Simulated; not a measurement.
# BaScGe (built on the sites of a database entry of BaAlGe): phonon inputs changed, part 2 of 2

Wanted: the effect of changed and faulty phonon settings on BaScGe (built on the sites of a database entry of BaAlGe).

DFT PBEsol, scalar-relativistic, plane waves, PAW.

So far, highest frequency on the path or at a solved wavevector (cm⁻¹): step 3 (response at finite wavevector) 248.

The structure was built from a prototype and need not be the compound's stable phase.

## Step 4: Test: a typed displacement of 0.3 Å

The change under test: a typed displacement of 0.3 Å. A short step drowns in force noise and a long one picks up anharmonic terms. Against the base run the input also has finite displacements, to which this key belongs, in place of linear response, in the unit cell and a cap on SCF iterations.

The input, input.yaml:

```yaml
crystal:
  lattice:
    - [4.6605159832, 2.9225e-06, 0.0]
    - [-2.3302605226, 4.036123775, 0.0]
    - [0.0, 0.0, 4.8169511291]
  atoms:
    - { symbol: Ba, position: [0.0, 0.0, 0.0] }
    - { symbol: Sc, position: [0.6666666667, 0.3333333333, 0.5] }
    - { symbol: Ge, position: [0.3333333333, 0.6666666667, 0.5] }
kpoints:
  mp_grid: { grid: [12, 12, 10] }
hamiltonian:
  xc: pbesol
scf:
  occupations: { method: methfessel_paxton, width: 0.2 }
  max_iter: 50
output:
  eigenvalues: true
phonons:
  method: fd
  supercell: [1, 1, 1]
  amplitude: 0.3
```

Command:

```bash
> dft run input.yaml --threads 8 --pin off --max-ram 14336MiB --backend cpu --events-out ev --progress --plain --runs-dir out
```

Numbers of over 12 decimals in the logs are rounded to 6 here.

The program printed:

```text
[...]
Crystal: 3 atoms, lattice volume = 90.609 Å³
Basis set: ecut = 420 eV, 1751 PW (Γ), exchange–correlation on 64×64×72 points (8 copies of the dense FFT grid, shifted against one another)
Bands: 22, of which v1, the nominal top of the filled ones, is band 18 counted from 1 (17 counted from 0)
Symmetry: 12 space group operations
k-points: 114 of 1440 (time reversal used)
[...]
SCF iter   1: F=—  HF=-12228.782767 eV  |F-HF|=—  |Δ(HF+E_count)|=         —  Δρ=6.93e-3  dr2=7.97e-2  ethr=1.77e-3  ⟨swp⟩=6.1  Hψ=12606  notcnv=0
[...]
SCF iter  10: F=-12228.766858 eV  HF=-12228.766858 eV  |F-HF|=2.73e-11  |Δ(HF+E_count)|=  2.67e-10  S|Δr|=    0.00e0  Δρ=2.33e-7  dr2=8.97e-11  ethr=2.86e-12  ⟨swp⟩=4.1  Hψ=9108  notcnv=0
SCF 1 converged in 10 iterations: F = -12228.766858 eV  dr2 = 8.97e-11
[...]
Symmetry: 6 space group operations
k-points: 162 of 1440 (time reversal used)
[...]
iter 1 solved again at ethr=6.49e-4 eV; its pass at ethr=3.10e-3 eV (dr2=2.27e-1 eV) is discarded
[...]
SCF iter  11: F=-12228.596055 eV  HF=-12228.596055 eV  |F-HF|=9.09e-12  |Δ(HF+E_count)|=  1.31e-10  S|Δr|=    0.00e0  Δρ=1.46e-7  dr2=4.07e-11  ethr=1.00e-12  ⟨swp⟩=5.0  Hψ=14335  notcnv=0
SCF 2 converged in 11 iterations: F = -12228.596055 eV  dr2 = 4.07e-11
Symmetry: 2 space group operations
k-points: 444 of 1440 (time reversal used)
[...]
SCF iter  11: F=-12228.648451 eV  HF=-12228.648451 eV  |F-HF|=7.28e-12  |Δ(HF+E_count)|=  1.09e-11  S|Δr|=    0.00e0  Δρ=6.42e-8  dr2=6.27e-12  ethr=1.00e-12  ⟨swp⟩=4.0  Hψ=34719  notcnv=0
SCF 3 converged in 11 iterations: F = -12228.648451 eV  dr2 = 6.27e-12
[...]
SCF iter  11: F=-12228.712634 eV  HF=-12228.712634 eV  |F-HF|=2.55e-11  |Δ(HF+E_count)|=  6.37e-11  S|Δr|=    0.00e0  Δρ=1.82e-7  dr2=6.75e-11  ethr=1.00e-12  ⟨swp⟩=3.6  Hψ=14265  notcnv=0
SCF 4 converged in 11 iterations: F = -12228.712634 eV  dr2 = 6.75e-11
[...]
SCF iter  11: F=-12228.460849 eV  HF=-12228.460849 eV  |F-HF|=2.00e-11  |Δ(HF+E_count)|=  9.09e-11  S|Δr|=    0.00e0  Δρ=2.41e-7  dr2=6.70e-11  ethr=1.00e-12  ⟨swp⟩=5.0  Hψ=38500  notcnv=0
SCF 5 converged in 11 iterations: F = -12228.460849 eV  dr2 = 6.70e-11
[...]
SCF iter  11: F=-12228.636022 eV  HF=-12228.636022 eV  |F-HF|=1.27e-11  |Δ(HF+E_count)|=  2.00e-11  S|Δr|=    0.00e0  Δρ=1.32e-7  dr2=1.94e-11  ethr=1.00e-12  ⟨swp⟩=5.0  Hψ=12957  notcnv=0
SCF 6 converged in 11 iterations: F = -12228.636022 eV  dr2 = 1.94e-11
[...]
SCF iter  11: F=-12228.454982 eV  HF=-12228.454982 eV  |F-HF|=1.46e-11  |Δ(HF+E_count)|=  1.82e-11  S|Δr|=    0.00e0  Δρ=1.75e-7  dr2=4.74e-11  ethr=1.00e-12  ⟨swp⟩=5.0  Hψ=37180  notcnv=0
SCF 7 converged in 11 iterations: F = -12228.454982 eV  dr2 = 4.74e-11
the harmonic batch is solved at displacements of 0.0375 Å and a dr2 threshold of 1.0e-9 eV too, to whose constants those of the typed 0.3 Å and 1.0e-9 eV are held (scf.occupations.method, Limitations)
SCF iter   1: F=—  HF=-12228.782767 eV  |F-HF|=—  |Δ(HF+E_count)|=         —  Δρ=6.93e-3  dr2=7.97e-2  ethr=1.77e-3  ⟨swp⟩=6.1  Hψ=12606  notcnv=0
[...]
SCF 8 converged in 10 iterations: F = -12228.766858 eV  dr2 = 8.97e-11
[...]
SCF 9 converged in 9 iterations: F = -12228.764173 eV  dr2 = 2.67e-11
[...]
SCF 10 converged in 9 iterations: F = -12228.764969 eV  dr2 = 1.39e-11
[...]
SCF 11 converged in 9 iterations: F = -12228.766087 eV  dr2 = 5.18e-11
[...]
SCF 12 converged in 10 iterations: F = -12228.762270 eV  dr2 = 1.31e-11
[...]
SCF iter   8: F=-12228.764817 eV  HF=-12228.764817 eV  |F-HF|=6.00e-11  |Δ(HF+E_count)|=   1.29e-9  S|Δr|=    0.00e0  Δρ=3.19e-7  dr2=6.21e-11  ethr=1.00e-12  ⟨swp⟩=3.9  Hψ=15992  notcnv=0
SCF 13 converged in 8 iterations: F = -12228.764817 eV  dr2 = 6.21e-11
[...]
SCF iter  10: F=-12228.762209 eV  HF=-12228.762209 eV  |F-HF|=0.00e0  |Δ(HF+E_count)|=  1.46e-11  S|Δr|=    0.00e0  Δρ=7.06e-8  dr2=6.31e-12  ethr=1.00e-12  ⟨swp⟩=4.0  Hψ=34930  notcnv=0
SCF 14 converged in 10 iterations: F = -12228.762209 eV  dr2 = 6.31e-12
WARN: the harmonic batch is taken at displacements of 0.0375 Å and a dr2 threshold of 1.0e-9 eV from here on, in place of the typed 0.3 Å and 1.0e-9 eV, a step that its levels, its solves or its constants may not bear out (scf.occupations.method, Limitations); of what is allowed (1 % of a squared frequency or a pattern's product, and what the solves leave) the two part by 18.98
[...]
SCF iter   1: F=—  HF=-12228.782767 eV  |F-HF|=—  |Δ(HF+E_count)|=         —  Δρ=6.93e-3  dr2=7.97e-2  ethr=1.77e-3  ⟨swp⟩=6.1  Hψ=12606  notcnv=0
[...]
SCF iter  10: F=-12228.766858 eV  HF=-12228.766858 eV  |F-HF|=2.73e-11  |Δ(HF+E_count)|=  2.67e-10  S|Δr|=    0.00e0  Δρ=2.33e-7  dr2=8.97e-11  ethr=2.86e-12  ⟨swp⟩=4.1  Hψ=9108  notcnv=0
SCF 15 converged in 10 iterations: F = -12228.766858 eV  dr2 = 8.97e-11
[...]
SCF iter   8: F=-12228.766187 eV  HF=-12228.766187 eV  |F-HF|=3.27e-11  |Δ(HF+E_count)|=    0.00e0  S|Δr|=    0.00e0  Δρ=1.86e-7  dr2=2.87e-11  ethr=1.00e-12  ⟨swp⟩=4.7  Hψ=12909  notcnv=0
SCF 16 converged in 8 iterations: F = -12228.766187 eV  dr2 = 2.87e-11
[...]
SCF iter   8: F=-12228.766386 eV  HF=-12228.766386 eV  |F-HF|=1.46e-11  |Δ(HF+E_count)|=  5.28e-11  S|Δr|=    0.00e0  Δρ=1.41e-7  dr2=1.62e-11  ethr=1.00e-12  ⟨swp⟩=5.0  Hψ=35451  notcnv=0
SCF 17 converged in 8 iterations: F = -12228.766386 eV  dr2 = 1.62e-11
[...]
SCF iter   8: F=-12228.766665 eV  HF=-12228.766665 eV  |F-HF|=3.64e-12  |Δ(HF+E_count)|=  2.91e-11  S|Δr|=    0.00e0  Δρ=2.87e-7  dr2=8.45e-11  ethr=1.00e-12  ⟨swp⟩=4.0  Hψ=15948  notcnv=0
SCF 18 converged in 8 iterations: F = -12228.766665 eV  dr2 = 8.45e-11
[...]
SCF iter   9: F=-12228.765712 eV  HF=-12228.765712 eV  |F-HF|=7.28e-12  |Δ(HF+E_count)|=  1.13e-10  S|Δr|=    0.00e0  Δρ=2.49e-7  dr2=6.43e-11  ethr=1.00e-12  ⟨swp⟩=3.9  Hψ=39605  notcnv=0
SCF 19 converged in 9 iterations: F = -12228.765712 eV  dr2 = 6.43e-11
[...]
SCF iter   8: F=-12228.766348 eV  HF=-12228.766348 eV  |F-HF|=9.09e-12  |Δ(HF+E_count)|=  1.51e-10  S|Δr|=    0.00e0  Δρ=1.51e-7  dr2=1.28e-11  ethr=1.00e-12  ⟨swp⟩=5.0  Hψ=12950  notcnv=0
SCF 20 converged in 8 iterations: F = -12228.766348 eV  dr2 = 1.28e-11
[...]
SCF iter   9: F=-12228.765696 eV  HF=-12228.765696 eV  |F-HF|=1.82e-12  |Δ(HF+E_count)|=  1.42e-10  S|Δr|=    0.00e0  Δρ=1.96e-7  dr2=2.88e-11  ethr=1.00e-12  ⟨swp⟩=4.2  Hψ=35156  notcnv=0
SCF 21 converged in 9 iterations: F = -12228.765696 eV  dr2 = 2.88e-11
the harmonic batch is taken at displacements of 0.01875 Å and a dr2 threshold of 1.0e-9 eV from here on, in place of 0.0375 Å and 1.0e-9 eV, a step that its levels, its solves or its constants may not bear out (scf.occupations.method, Limitations); of what is allowed (1 % of a squared frequency or a pattern's product, and what the solves leave) the two part by 0.25
SCF converged after 10 iterations
[...]
Free energy (F): -12228.766858 eV
[...]
Internal energy: -12228.767195 eV  (E = F + TS)
E sigma→0 (E₀):  -12228.766942 eV
Entropy (-TS):   0.000337 eV (0.112 meV/atom)
Fermi energy:    8.593470 eV
[...]
--- Band table (eV; the first three rows and the last of 114) ---
  k-point 0: bands = [... 14 lower, 7.2127, 7.2127, 7.4585, 8.8613, 9.6909, 9.6909, 10.0519, 10.6962]
  k-point 1: bands = [... 14 lower, 7.1998, 7.1998, 7.3064, 8.9207, 9.6541, 9.6541, 10.1735, 10.6771]
  k-point 2: bands = [... 14 lower, 6.9255, 7.1684, 7.1684, 9.1269, 9.5110, 9.5110, 10.5199, 10.7425]
  k-point 113: bands = [... 14 lower, 6.0550, 7.3432, 7.8691, 9.0851, 9.4428, 9.6403, 9.9548, 10.1623]
--- Phonons: 6 displaced members + reference (amplitude 0.01875 Å, Σ member SCF iterations 50) ---
  symmetry images taken by strict's conditions (phonons.symmetry_images: auto; settled by no image being taken that strict refuses)
  ASR residual: 3.125e-4 → 0.000e0 eV/Å²; symmetrization residual: 1.335e-4 eV/Å²
  largest component of a force at the reference: 3.7e-17 eV/Å
  ASR residual per site (eV/Å²): 1.84e-4 3.12e-4 1.62e-4
  Γ frequencies (cm⁻¹): 0.00 0.00 0.00 75.23 106.86 106.86 153.49 241.46 241.46
[...]
zero-point energy: 0.068897 eV/cell   skipped modes (ω ≤ 0): 3   left out of the sums: 1.14e-4 of the cell's modes: C_V's classical limit lies that fraction below 3 k_B per atom; for a crystal, a wire or a layer, F and S can be off by more, and a phonons.interpolated_qmesh denser along its periods is the remedy for the sampling
```

Run time: 54 s. Hardware: 8 threads of AMD EPYC 9B45 (Zen 5), shared host; peak memory 1.2 GiB; 6.8 min of CPU time.

Numbers from this step:

```yaml
sum_rule_residual_before_enforcement: 3.12e-4 eV/Å²
highest_optical_mode_at_the_zone_centre_no_lo_to_term: 241.5 cm⁻¹
lowest_optical_zone_centre_mode: 75.23 cm⁻¹
```

Patterns of degenerate modes are one choice out of their space. The modes at Γ (shares of kinetic energy by element, %):

| mode | frequency (cm⁻¹) | symmetry | Ba % | Sc % | Ge % |
| --- | --- | --- | --- | --- | --- |
| 1 | 0.0 | acoustic | 54 | 18 | 28 |
| 2 | 0.0 | acoustic | 54 | 18 | 28 |
| 3 | 0.0 | acoustic | 54 | 18 | 28 |
| 4 | 75.2 | A2'' | 18 | 10 | 71 |
| 5 | 106.9 | E' | 46 | 17 | 37 |
| 6 | 106.9 | E' | 46 | 17 | 37 |
| 7 | 153.5 | A2'' | 28 | 72 | 0 |
| 8 | 241.5 | E' | 0 | 65 | 35 |
| 9 | 241.5 | E' | 0 | 65 | 35 |

With finite displacements and a typed displacement of 0.3 Å in place of linear response, the modes at Γ move by less than 0.1 cm⁻¹. The program judged the typed step too long and went on with 0.01875 Å, as its log says.

## Step 5: Summary of results

```yaml
highest_optical_mode_at_the_zone_centre_no_lo_to_term_base: 241 cm⁻¹
lowest_optical_zone_centre_mode_base: 75.2 cm⁻¹
highest_optical_mode_at_the_zone_centre_no_lo_to_term_a_typed_displacement_of_0p3_a: 241 cm⁻¹
lowest_optical_zone_centre_mode_a_typed_displacement_of_0p3_a: 75.2 cm⁻¹
```

In words: With finite displacements and a typed displacement of 0.3 Å in place of linear response, the modes at Γ move by less than 0.1 cm⁻¹. The program judged the typed step too long and went on with 0.01875 Å, as its log says. The base run itself has imaginary modes: it ran to its end, but the structure is not a minimum. With no gap, or one that is small against the smearing, the frequencies hang on the k mesh and the smearing, most of all near Kohn anomalies. The phonon runs are without spin polarisation, although the cell has an odd electron count. Spin-orbit coupling is left out, which can matter for the heavy elements here. A phonon run warned that its eigensolver left some bands unconverged in a pass. The starting cell was built on a prototype and not taken from a measurement, so the phase need not exist. These are harmonic frequencies at zero temperature: anharmonic shifts, linewidths and thermal expansion are left out.

[Logs are printed without paths, hosts, clocks, repeated set-up lines and the standing remarks that a program may print on its own settings, such as how far it seeks lower states.]

[Hosts, paths, dates, database ids (printed as entryN), source tags and the programs' standing remarks are cut or masked in the printed files.]
